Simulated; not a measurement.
## Decaying states in the gap of TeH4O

Aim: relax a made-up compound, TeH4O, and see how good a tunnel barrier it would be. It is built by putting Te for part of the O in the H2O structure of space group P4_2nm, with the volume rescaled by atomic radii. The parent structure comes from the Materials Project.

Main program and level: unnamed code; PBE DFT, plane waves, PAW files, in the first sound run; inputs show where later runs differ.

The structure was built from a prototype and need not be the compound's stable phase.

## (1) The structure

The structure is orthorhombic, space group Cmm2 (No. 35). The conventional cell has a = 5.736 Å, b = 5.736 Å, c = 3.925 Å, α = 90.00°, β = 90.00°, γ = 90.00°. Nearest to H lie 1 Te at 1.19 Å. Nearest to H lie 1 O at 1.19 Å. Nearest to O lie 2 H at 1.19 Å. Te has 2 H at 1.19 Å nearest. It derives from H2O. Te for part of the O in the H2O structure of space group P4_2nm. Farther neighbours and most contacts between anions are not listed.

## (2) Relaxing the new crystal

The substituted atoms don't fit the parent's cell, so cell and atoms relax together. A small smearing keeps the run stable in case the gap closes on the way.

File input.yaml:

```yaml
crystal:
  lattice:
    - [4.0561844565, 0.0, 0.0]
    - [0.0, 4.0561844565, 0.0]
    - [0.0, 0.0, 3.9251644239]
  atoms:
    - { symbol: H, position: [0.33467165, 0.33467165, 0.32559028] }
    - { symbol: H, position: [0.66532835, 0.66532835, 0.32559028] }
    - { symbol: H, position: [0.16532835, 0.83467165, 0.82559028] }
    - { symbol: H, position: [0.83467165, 0.16532835, 0.82559028] }
    - { symbol: O, position: [0.0, 0.0, 0.00882044] }
    - { symbol: Te, position: [0.5, 0.5, 0.50882044] }
kpoints:
  mp_grid: { grid: [6, 6, 6] }
scf:
  occupations: { method: gaussian, width: 0.03 }
hamiltonian:
  xc: pbe
output:
  forces: true
  stress: true
relax:
  f_tol: 0.02
  max_steps: 60
  cell: {}
```

Command:

```bash
> dft run input.yaml --threads 2 --pin off --max-ram 4096MiB --backend cpu --events-out ev --progress --plain --runs-dir out
```

Numbers of over 12 decimals in the logs are rounded to 6 here.

What it wrote:

```text
Engine: dft, aarch64-unknown-linux-gnu
Pseudopotentials: kind: paw
Pseudopotential: H, paw, valence charge 1, recommended cutoff 420 eV (normal), H.paw
Pseudopotential: O, paw, valence charge 6, recommended cutoff 420 eV (normal), O.paw
Pseudopotential: Te, paw, valence charge 16, recommended cutoff 420 eV (normal), Te.paw
Functional definition: PBE
  parameter kappa = 0.804
  parameter beta = 0.066725
  exchange = pbe_x(kappa = kappa, mu = beta*pi^2/3)
  correlation = pbe_c(beta = beta)
Crystal: 6 atoms, lattice volume = 64.579 Å³
Basis set: ecut = 420 eV, 1261 PW (Γ), exchange–correlation on 60×60×54 points (8 copies of the dense FFT grid, shifted against one another)
Bands: 19, of which v1, the nominal top of the filled ones, is band 13 counted from 1 (12 counted from 0)
Symmetry: 4 space group operations
Space group: Cmm2 (ITA 35), of the structure as read, at distance tolerance 4.0e-5 Å
k-points: 52 of 216 (time reversal used)
Non-local potential: H, projectors of the file, l = 0: 2, l = 1: 1
Non-local potential: O, projectors of the file, l = 0: 2, l = 1: 2, l = 2: 1
Non-local potential: Te, projectors of the file, l = 0: 2, l = 1: 2, l = 2: 2, l = 3: 2
PAW form: soft (Blöchl's): semilocal exchange-correlation on the pseudo side does not see the compensation charge
PAW one-centre angular grid: H, 110 points (default); XC on 64 Gauss nodes
PAW one-centre angular grid: O, 110 points (default); XC on 64 Gauss nodes
PAW one-centre angular grid: Te, 590 points (default); XC on 64 Gauss nodes
Initial density: superposition of atomic densities (neutral atoms: chi_scale 0, normalization atom), corrected by the library's trained network
Initial wavefunctions: pseudopotential atomic-orbital guess
Functional: x = pbe(κ = 0.804, μ = 0.219515), c = pbe(β = 0.066725)
SCF iter   1: F=—  HF=-7600.898139 eV  |F-HF|=—  |Δ(HF+E_count)|=         —  Δρ=4.99e-3  dr2=6.50e-3  ethr=1.77e-3  ⟨swp⟩=6.8  Hψ=5936  notcnv=0  defer=3
preconditioner: auto → Resta (q_TF=auto, 2.344 Å⁻¹)  ε∞=2.8  [insulator: Δε(μ)=3.580 eV  Ē_g=13.890 eV  σ=0.030 eV  W_gap=1.00  n_scr=18 (ndim 8)  ℏωp=18.5 eV  f_vac=0.028  D(μ)=0.00/eV (n_scr^D=0)  ε∞_Penn≈2.8]
SCF iter   2: F=—  HF=-7600.901007 eV  |F-HF|=—  |Δ(HF+E_count)|=   2.87e-3  Δρ=2.58e-3  dr2=1.88e-3  ethr=2.50e-5  ⟨swp⟩=2.2  Hψ=2000  notcnv=0  defer=85
SCF iter   3: F=—  HF=-7600.903674 eV  |F-HF|=—  |Δ(HF+E_count)|=   2.67e-3  Δρ=1.11e-3  dr2=7.01e-4  ethr=7.22e-6  ⟨swp⟩=2.0  Hψ=1546  notcnv=0  defer=85
SCF iter   4: F=—  HF=-7600.903564 eV  |F-HF|=—  |Δ(HF+E_count)|=   1.10e-4  Δρ=2.33e-4  dr2=2.99e-5  ethr=2.70e-6  ⟨swp⟩=2.0  Hψ=1305  notcnv=0  defer=85
SCF iter   5: F=—  HF=-7600.903570 eV  |F-HF|=—  |Δ(HF+E_count)|=   6.61e-6  Δρ=7.16e-5  dr2=3.26e-6  ethr=1.15e-7  ⟨swp⟩=2.9  Hψ=1542  notcnv=0  defer=85
SCF iter   6: F=—  HF=-7600.903575 eV  |F-HF|=—  |Δ(HF+E_count)|=   5.11e-6  Δρ=1.88e-5  dr2=2.13e-7  ethr=1.26e-8  ⟨swp⟩=2.0  Hψ=1243  notcnv=0  defer=85
SCF iter   7: F=-7600.903576 eV  HF=-7600.903576 eV  |F-HF|=2.19e-8  |Δ(HF+E_count)|=   3.75e-7  Δρ=4.15e-6  dr2=8.84e-9  ethr=3.85e-10  ⟨swp⟩=4.9  Hψ=3065  notcnv=0
SCF 1 converged in 7 iterations: F = -7600.903576 eV  dr2 = 8.84e-9
  greatest PAW one-centre occupation: 1.001 electrons in one spin orbital (limit 2), on the Te atom at site 5 (counted from 0), in its partial waves of l = 2
relax step   1: F+E_penalty+E_count = -7600.90357586 eV  Δ(F+E_penalty+E_count) = +0.000e0 eV  max|allowed force component| = 3.019e1 eV/Å  Δτ_max = 0.0000 Å  P = +44.377 GPa  Ω = 64.579 Å³  (7 SCF iters, dr2 threshold 1.00e-7 eV, accepted)
Crystal: 6 atoms, lattice volume = 71.178 Å³
Basis set: ecut = 420 eV, 1383 PW (Γ), exchange–correlation on 60×60×54 points (8 copies of the dense FFT grid, shifted against one another)
Initial density: handed on by an earlier stage of this run
Initial wavefunctions: those handed on with the density
SCF iter   1: F=—  HF=-7609.736524 eV  |F-HF|=—  |Δ(HF+E_count)|=         —  Δρ=4.47e-2  dr2=9.79e-1  ethr=3.10e-3  ⟨swp⟩=6.8  Hψ=6175  notcnv=0
preconditioner: auto → Resta (q_TF=auto, 2.307 Å⁻¹)  ε∞=3.0  [insulator: Δε(μ)=3.233 eV  Ē_g=11.713 eV  σ=0.030 eV  W_gap=1.00  n_scr=18 (ndim 8)  ℏωp=16.5 eV  f_vac=0.056  D(μ)=0.00/eV (n_scr^D=0)  ε∞_Penn≈3.0]
SCF iter   2: F=—  HF=-7609.534670 eV  |F-HF|=—  |Δ(HF+E_count)|=   2.02e-1  Δρ=2.02e-2  dr2=1.65e-1  ethr=3.10e-3  ⟨swp⟩=3.2  Hψ=2322  notcnv=0  defer=83
SCF iter   3: F=—  HF=-7609.523890 eV  |F-HF|=—  |Δ(HF+E_count)|=   1.08e-2  Δρ=8.95e-3  dr2=3.81e-2  ethr=6.35e-4  ⟨swp⟩=2.2  Hψ=1464  notcnv=0  defer=83
SCF iter   4: F=—  HF=-7609.518650 eV  |F-HF|=—  |Δ(HF+E_count)|=   5.24e-3  Δρ=1.85e-3  dr2=2.28e-3  ethr=1.46e-4  ⟨swp⟩=2.1  Hψ=1696  notcnv=0  defer=82
SCF iter   5: F=—  HF=-7609.519039 eV  |F-HF|=—  |Δ(HF+E_count)|=   3.89e-4  Δρ=4.02e-4  dr2=1.82e-4  ethr=8.77e-6  ⟨swp⟩=2.4  Hψ=1642  notcnv=0  defer=82
SCF iter   6: F=—  HF=-7609.519148 eV  |F-HF|=—  |Δ(HF+E_count)|=   1.08e-4  Δρ=7.26e-5  dr2=4.16e-6  ethr=6.99e-7  ⟨swp⟩=2.0  Hψ=1270  notcnv=0  defer=82
SCF iter   7: F=-7609.519155 eV  HF=-7609.519155 eV  |F-HF|=1.29e-7  |Δ(HF+E_count)|=   7.02e-6  Δρ=1.65e-5  dr2=2.30e-7  ethr=2.31e-9  ⟨swp⟩=5.4  Hψ=3610  notcnv=0
SCF 2 converged in 7 iterations: F = -7609.519155 eV  dr2 = 2.30e-7
  greatest PAW one-centre occupation: 0.998 electrons in one spin orbital (limit 2), on the Te atom at site 5 (counted from 0), in its partial waves of l = 2
relax step   2: F+E_penalty+E_count = -7609.51915500 eV  Δ(F+E_penalty+E_count) = -8.616e0 eV  max|allowed force component| = 4.544e0 eV/Å  Δτ_max = 0.1999 Å  P = +6.005 GPa  Ω = 71.178 Å³  energy of the carried Pulay correction = -1.495e-2 eV  (7 SCF iters, dr2 threshold 6.00e-7 eV, accepted)
Crystal: 6 atoms, lattice volume = 79.319 Å³
Basis set: ecut = 420 eV, 1547 PW (Γ), exchange–correlation on 60×60×54 points (8 copies of the dense FFT grid, shifted against one another)
iter 1 solved again at ethr=1.23e-3 eV; its pass at ethr=3.10e-3 eV (dr2=3.19e-1 eV) is discarded
SCF iter   1: F=—  HF=-7610.341330 eV  |F-HF|=—  |Δ(HF+E_count)|=         —  Δρ=2.49e-2  dr2=3.21e-1  ethr=1.23e-3  ⟨swp⟩=1.1  Hψ=7196  notcnv=0
preconditioner: auto → Resta (q_TF=auto, 2.265 Å⁻¹)  ε∞=2.7  [insulator: Δε(μ)=2.921 eV  Ē_g=11.832 eV  σ=0.030 eV  W_gap=1.00  n_scr=18 (ndim 8)  ℏωp=15.6 eV  f_vac=0.093  D(μ)=0.00/eV (n_scr^D=0)  ε∞_Penn≈2.7]
SCF iter   2: F=—  HF=-7610.277673 eV  |F-HF|=—  |Δ(HF+E_count)|=   6.37e-2  Δρ=9.04e-3  dr2=3.41e-2  ethr=1.23e-3  ⟨swp⟩=2.7  Hψ=1758  notcnv=0
[...]
relax step  10: F+E_penalty+E_count = -7610.49238159 eV  Δ(F+E_penalty+E_count) = -9.554e-2 eV  max|allowed force component| = 7.427e-3 eV/Å  Δτ_max = 0.0000 Å  P = +1.290 GPa  Ω = 81.828 Å³  stress off target by 1.51e0 GPa  SCF on the basis re-selected at this cell (its energy is not comparable with the rows above)  (7 SCF iters)
relax step  11: F+E_penalty+E_count = -7610.51408078 eV  Δ(F+E_penalty+E_count) = -2.170e-2 eV  max|allowed force component| = 1.016e-1 eV/Å  Δτ_max = 0.0473 Å  P = +0.383 GPa  Ω = 88.290 Å³  energy of the carried Pulay correction = -1.519e-2 eV  (6 SCF iters, dr2 threshold 6.00e-7 eV, accepted)
relax step  12: F+E_penalty+E_count = -7610.50620960 eV  Δ(F+E_penalty+E_count) = +7.871e-3 eV  max|allowed force component| = 7.059e-2 eV/Å  Δτ_max = 0.0762 Å  P = +0.293 GPa  Ω = 94.475 Å³  energy of the carried Pulay correction = -3.677e-2 eV  (7 SCF iters, dr2 threshold 6.00e-7 eV, accepted)
relax step  13: F+E_penalty+E_count = -7610.49747764 eV  Δ(F+E_penalty+E_count) = +8.732e-3 eV  max|allowed force component| = 4.279e-2 eV/Å  Δτ_max = 0.0286 Å  P = -0.224 GPa  Ω = 96.618 Å³  energy of the carried Pulay correction = -4.524e-2 eV  (6 SCF iters, dr2 threshold 3.38e-7 eV, rejected (line search))
relax step  14: F+E_penalty+E_count = -7610.50337391 eV  Δ(F+E_penalty+E_count) = +2.836e-3 eV  max|allowed force component| = 2.911e-2 eV/Å  Δτ_max = 0.0078 Å  P = +0.061 GPa  Ω = 95.383 Å³  energy of the carried Pulay correction = -4.034e-2 eV  (9 SCF iters, accepted)
relax step  15: F+E_penalty+E_count = -7610.50371596 eV  Δ(F+E_penalty+E_count) = -3.421e-4 eV  max|allowed force component| = 5.043e-3 eV/Å  Δτ_max = 0.0160 Å  P = +0.004 GPa  Ω = 95.348 Å³  energy of the carried Pulay correction = -4.026e-2 eV  (7 SCF iters, dr2 threshold 5.30e-8 eV, accepted)
relax step  16: F+E_penalty+E_count = -7610.50333235 eV  Δ(F+E_penalty+E_count) = +3.836e-4 eV  max|allowed force component| = 5.659e-3 eV/Å  Δτ_max = 0.0052 Å  P = +0.000 GPa  Ω = 95.448 Å³  energy of the carried Pulay correction = -4.067e-2 eV  (8 SCF iters, accepted)
relax step  17: F+E_penalty+E_count = -7610.54710917 eV  Δ(F+E_penalty+E_count) = -4.378e-2 eV  max|allowed force component| = 4.325e-3 eV/Å  Δτ_max = 0.0000 Å  P = +0.153 GPa  Ω = 95.448 Å³  stress off target by 2.02e-1 GPa  SCF on the basis re-selected at this cell (its energy is not comparable with the rows above)  (7 SCF iters)
relax step  18: F+E_penalty+E_count = -7610.54603710 eV  Δ(F+E_penalty+E_count) = +1.072e-3 eV  max|allowed force component| = 5.901e-3 eV/Å  Δτ_max = 0.0089 Å  P = +0.102 GPa  Ω = 96.812 Å³  energy of the carried Pulay correction = -2.233e-3 eV  (6 SCF iters, dr2 threshold 1.02e-7 eV, accepted)
relax step  19: F+E_penalty+E_count = -7610.54261707 eV  Δ(F+E_penalty+E_count) = +3.420e-3 eV  max|allowed force component| = 1.335e-2 eV/Å  Δτ_max = 0.0221 Å  P = +0.025 GPa  Ω = 99.095 Å³  energy of the carried Pulay correction = -6.457e-3 eV  (7 SCF iters, dr2 threshold 3.55e-8 eV, accepted)
relax step  20: F+E_penalty+E_count = -7610.54201847 eV  Δ(F+E_penalty+E_count) = +5.986e-4 eV  max|allowed force component| = 4.703e-3 eV/Å  Δτ_max = 0.0036 Å  P = +0.001 GPa  Ω = 99.399 Å³  energy of the carried Pulay correction = -7.076e-3 eV  (8 SCF iters, accepted)
Basis set: ecut = 420 eV, 1939 PW (Γ), exchange–correlation on 64×64×64 points (8 copies of the dense FFT grid, shifted against one another)
iter 1 solved again at ethr=6.55e-7 eV; its pass at ethr=3.10e-3 eV (dr2=1.70e-4 eV) is discarded
SCF iter   1: F=—  HF=-7610.545615 eV  |F-HF|=—  |Δ(HF+E_count)|=         —  Δρ=3.24e-4  dr2=8.37e-6  ethr=6.55e-7  ⟨swp⟩=3.1  Hψ=8242  notcnv=0
preconditioner: auto → Resta (q_TF=auto, 2.182 Å⁻¹)  ε∞=2.6  [insulator: Δε(μ)=2.935 eV  Ē_g=10.918 eV  σ=0.030 eV  W_gap=1.00  n_scr=18 (ndim 8)  ℏωp=13.9 eV  f_vac=0.161  D(μ)=0.00/eV (n_scr^D=0)  ε∞_Penn≈2.6]
SCF iter   2: F=—  HF=-7610.548150 eV  |F-HF|=—  |Δ(HF+E_count)|=   2.54e-3  Δρ=1.61e-4  dr2=2.56e-6  ethr=3.22e-8  ⟨swp⟩=2.0  Hψ=1404  notcnv=0
SCF iter   3: F=—  HF=-7610.548953 eV  |F-HF|=—  |Δ(HF+E_count)|=   8.03e-4  Δρ=6.82e-5  dr2=3.07e-7  ethr=9.84e-9  ⟨swp⟩=2.0  Hψ=1296  notcnv=0
SCF iter   4: F=—  HF=-7610.549122 eV  |F-HF|=—  |Δ(HF+E_count)|=   1.69e-4  Δρ=2.36e-6  dr2=3.54e-9  ethr=1.18e-9  ⟨swp⟩=2.0  Hψ=1404  notcnv=0
SCF iter   5: F=—  HF=-7610.549122 eV  |F-HF|=—  |Δ(HF+E_count)|=   1.01e-8  Δρ=5.59e-7  dr2=2.42e-10  ethr=1.36e-11  ⟨swp⟩=2.0  Hψ=1404  notcnv=0
SCF iter   6: F=-7610.549122 eV  HF=-7610.549122 eV  |F-HF|=3.09e-11  |Δ(HF+E_count)|=  5.06e-10  Δρ=1.15e-7  dr2=1.79e-11  ethr=1.00e-12  ⟨swp⟩=5.1  Hψ=3228  notcnv=0
SCF 21 converged in 6 iterations: F = -7610.549122 eV  dr2 = 1.79e-11
relax step  21: F+E_penalty+E_count = -7610.54912194 eV  Δ(F+E_penalty+E_count) = -7.103e-3 eV  max|allowed force component| = 2.379e-3 eV/Å  Δτ_max = 0.0000 Å  P = +0.005 GPa  Ω = 99.399 Å³  stress off target by 1.61e-2 GPa  SCF on the basis re-selected at this cell (its energy is not comparable with the rows above)  (6 SCF iters)
basis re-selected at this cell: Δ(F+E_penalty+E_count) = -7.103e-3 eV, ΔP = +0.005 GPa vs the last step (what re-selecting the basis moved, of the pressure what is left beyond the Pulay correction that the steps carried, after the strain that the cell walked since its last selection, with what the two solves' SCF thresholds leave and, on support functions, any second-order correction that the steps lacked; it is no measure of the basis error at this ecutwfc). The dense FFT grid was sized anew with the basis: this SCF ran on 32×32×32 points, the steps before it on 32×32×30, so part of this shift can come from that change (see relax.cell in the input reference). [rest of the remark cut]
SCF converged after 6 iterations
Free energy (F): -7610.549122 eV
Harris-Foulkes:  -7610.549122 eV  (|F-HF|=3.09e-11)
Internal energy: -7610.549122 eV  (E = F + TS)
E sigma→0 (E₀):  -7610.549122 eV
Fermi energy:    2.260011 eV
--- Per-component energies (eV) ---
  E_band       = -444.923555
  E_kinetic    = 406.903600
  E_local      = -2415.588561  (includes V_loc(G=0)·N_el)
  E_nonlocal   = -255.256864
  E_hartree    = 1239.769926
  E_xc         = -231.293750
  E_vxc        = -240.895137  (∫ρ·V_xc dr)
  E_paw        = -4823.456633  (= ΣΔE_a)
  E_vpaw       = -419.624195  (= ΣTr[D̂ρ^β])
  E_aug_tail   = -0.002255  (compensation charges beyond the density's cutoff)
  E_ewald      = -1531.624585
  E_smearing   = -0.000000  (= −TS)
  E_closure    = 0.000000  (closes the sum)
  Σ components = -7610.549122   (vs F -7610.549122, Δ=0.00e0)
--- Forces (eV/Å), atoms counted from 1 ---
  atom   1  H      0.00095125     0.00095125     0.00015191
  atom   2  H     -0.00095125    -0.00095125     0.00015191
  atom   3  H     -0.00168500     0.00168500    -0.00145569
  atom   4  H      0.00168500    -0.00168500    -0.00145569
  atom   5  O      0.00000000     0.00000000     0.00237898
  atom   6  Te     0.00000000    -0.00000000     0.00023110
  max |Σ_I F_I| component: 2.52e-6 eV/Å
--- Stress (GPa, compression-positive) ---
        0.004904       0.011230      -0.000000
        0.011230       0.004904       0.000000
       -0.000000       0.000000       0.006027
  P = ⅓ Tr σ = 0.0053 GPa (0.053 kbar)
--- Relaxed structure (18 steps of the walk, 17 accepted, 3 SCFs on fresh bases) ---
  F+E_penalty+E_count = -7610.54912194 eV   max|allowed force component| = 2.379e-3 eV/Å   (the final SCF, on the basis selected at the relaxed cell)
  cell:  # Å, volume = 99.3992 Å³
    - [4.706823, -0.136784, 0]
    - [-0.136784, 4.706823, 0]
    - [0, 0, 4.490495]
  atoms:
    - { symbol: H, position: [0.315498, 0.315498, 0.331800] }
    - { symbol: H, position: [0.684502, 0.684502, 0.331800] }
    - { symbol: H, position: [0.113827, 0.886173, 0.809915] }
    - { symbol: H, position: [0.886173, 0.113827, 0.809915] }
    - { symbol: O, position: [-6.459655073068679e-19, 7.158522927956531e-19, -0.058062] }
    - { symbol: Te, position: [0.5, 0.5, 0.594635] }
```

It took 57 s on 2 threads of Arm Neoverse V2, shared host; peak memory 0.43 GiB.

Relaxation path:

```csv
step,energy less that of the first step (eV),largest force component (eV/Å),pressure (GPa),volume (Å³)
1,0.0000,30.1913,44.38,64.58
2,-8.6156,4.5440,6.01,71.18
3,-9.3731,1.4807,4.64,79.32
4,-9.4282,0.6847,0.35,84.89
5,-9.4673,0.2457,0.00,84.94
6,-9.4843,0.3463,-0.16,81.69
7,-9.4932,0.0478,0.11,81.57
8,-9.4933,0.0031,0.01,81.77
9,-9.4933,0.0006,0.00,81.83
10*,-9.5888,0.0074,1.29,81.83
11,-9.6105,0.1016,0.38,88.29
12,-9.6026,0.0706,0.29,94.47
13,-9.5939,0.0428,-0.22,96.62
14,-9.5998,0.0291,0.06,95.38
15,-9.6001,0.0050,0.00,95.35
16,-9.5998,0.0057,0.00,95.45
17*,-9.6435,0.0043,0.15,95.45
18,-9.6425,0.0059,0.10,96.81
19,-9.6390,0.0134,0.02,99.09
20,-9.6384,0.0047,0.00,99.40
21*,-9.6455,0.0024,0.01,99.40
```

Relaxation steps marked * repeat the geometry before them on a plane-wave basis chosen anew for their cell, so energy and pressure can jump there. Relaxation step 13 was tried and not accepted.

Forces are held to the 4 operations that the run works with; a distortion that breaks them can't arise in this run.

```csv
cell as run,before,after,change
a (Å),4.056,4.709,+16.1 %
b (Å),4.056,4.709,+16.1 %
c (Å),3.925,4.490,+14.4 %
γ (°),90.00,93.33,+3.7 %
volume (Å³/atom),10.76,16.57,+53.9 %
```

The atoms that moved most (Å, as changes of fractional coordinates times the final cell):

```csv
atom,dx,dy,dz,length
Te6,0.000,0.000,0.385,0.385
H4,0.249,-0.249,-0.070,0.360
H3,-0.249,0.249,-0.070,0.360
O5,0.000,0.000,-0.300,0.300
H2,0.088,0.088,0.028,0.127
H1,-0.088,-0.088,0.028,0.127
```

Numbers from this step:

| Quantity | Value |
| --- | --- |
| free energy | -7610.5491 eV |
| Fermi energy | 2.260 eV |
| pressure | 0.005278 GPa |

The largest force component on a free atom ends at 0.0024 eV/Å.

## (3) The bulk crystal and its band edges

The energy window and the wavevectors of the next steps follow from the band edges, so these are searched first, off the mesh as well.

File input.yaml:

```yaml
crystal:
  lattice:
    - [4.7068234008, -0.1367838751, 0.0]
    - [-0.1367838751, 4.7068234008, 0.0]
    - [0.0, 0.0, 4.4904948948]
  atoms:
    - { symbol: H, position: [0.3154977086, 0.3154977086, 0.3317996467] }
    - { symbol: H, position: [0.6845022914, 0.6845022914, 0.3317996467] }
    - { symbol: H, position: [0.1138270937, 0.8861729063, 0.8099149611] }
    - { symbol: H, position: [0.8861729063, 0.1138270937, 0.8099149611] }
    - { symbol: O, position: [0.0, 0.0, -0.0580619768] }
    - { symbol: Te, position: [0.5, 0.5, 0.5946347612] }
kpoints:
  mp_grid: { grid: [6, 6, 6] }
  band_path: { path: [VBM, CBM], npoints: 30 }
scf:
  occupations: { method: fixed }
hamiltonian:
  xc: pbe
output:
  eigenvalues: true
  write_potential: true
  write_density: true
  volumetric_format: npy
```

What it wrote:

```text
[...]
Crystal: 6 atoms, lattice volume = 99.399 Å³
Basis set: ecut = 420 eV, 1939 PW (Γ)
Bands: 19, of which v1, the nominal top of the filled ones, is band 13 counted from 1 (12 counted from 0)
Symmetry: 4 space group operations
[...]
k-points: 52 of 216 (time reversal used)
[...]
SCF iter   1: F=—  HF=-7610.550129 eV  |F-HF|=—  |Δ(HF+E_count)|=         —  Δρ=2.18e-3  dr2=6.77e-3  ethr=1.77e-3  ⟨swp⟩=5.0  Hψ=4660  notcnv=0  defer=205
[...]
SCF iter   7: F=-7610.549195 eV  HF=-7610.549195 eV  |F-HF|=1.55e-8  |Δ(HF+E_count)|=   7.27e-7  Δρ=5.54e-6  dr2=2.90e-8  ethr=3.85e-10  ⟨swp⟩=8.8  Hψ=5702  notcnv=0
SCF 1 converged in 7 iterations: F = -7610.549195 eV  dr2 = 2.90e-8
[...]
NSCF: frozen V_eff on 52 k-points
[...]
SCF converged after 7 iterations
Free energy (F): -7610.549195 eV
[...]
Internal energy: -7610.549195 eV  (E = F + TS)
E sigma→0 (E₀):  -7610.549195 eV
Fermi energy:    0.792748 eV
[...]
--- Band table (eV; the first three rows and the last of 52) ---
  k-point 0: bands = [... 9 lower, -3.3603, -1.6841, -1.0683, 0.6490, 3.8521, 5.7346, 5.9876, 6.4034, ... 2 higher]
  k-point 1: bands = [... 9 lower, -3.3838, -2.0430, -1.1306, 0.6836, 4.2900, 5.4746, 6.4068, 6.5642, ... 2 higher]
  k-point 2: bands = [... 9 lower, -3.2286, -2.6664, -1.2749, 0.7555, 5.0410, 5.1377, 6.9877, 7.1332, ... 2 higher]
  k-point 51: bands = [... 9 lower, -3.5492, -2.5998, -1.5422, -0.1666, 4.0738, 5.3861, 6.4355, 7.4840, ... 2 higher]
```

Run time: 14 s. Hardware: 2 threads; peak memory 0.39 GiB; 27 s of CPU time.

This step gave:

```yaml
free_energy: -7610.5492 eV
fermi_energy: 0.7927 eV
gap_on_the_k_mesh: 2.935 eV
gap_on_path: 2.925 eV, by band count; negative where bands overlap
direct_gap_on_path: 3.518 eV
edge_places_on_path: 0, 1.521 1/A along the path
```

The electronic bands at the labelled points (eV, zero at the Fermi level (highest filled level under fixed occupations); v1 is the highest filled band, c1 the lowest empty one):

```csv
point,v4,v3,v2,v1,c1,c2,c3,c4
VBM,-3.93,-3.76,-2.15,0.00,4.06,4.88,6.35,6.52
halfway,-4.11,-2.50,-2.04,-0.43,3.68,4.80,5.28,6.32
CBM,-3.82,-3.57,-1.88,-0.59,2.93,5.37,5.93,6.49
```

The searched edges give 2.93 eV, against 2.93 eV on the mesh.

(Part 1 of 3 ends here.)

[Logs are printed without paths, hosts, clocks, repeated set-up lines and the standing remarks that a program may print on its own settings, such as how far it seeks lower states.]

[Hosts, paths, dates, database ids (printed as entryN), source tags and the programs' standing remarks are cut or masked in the printed files.]
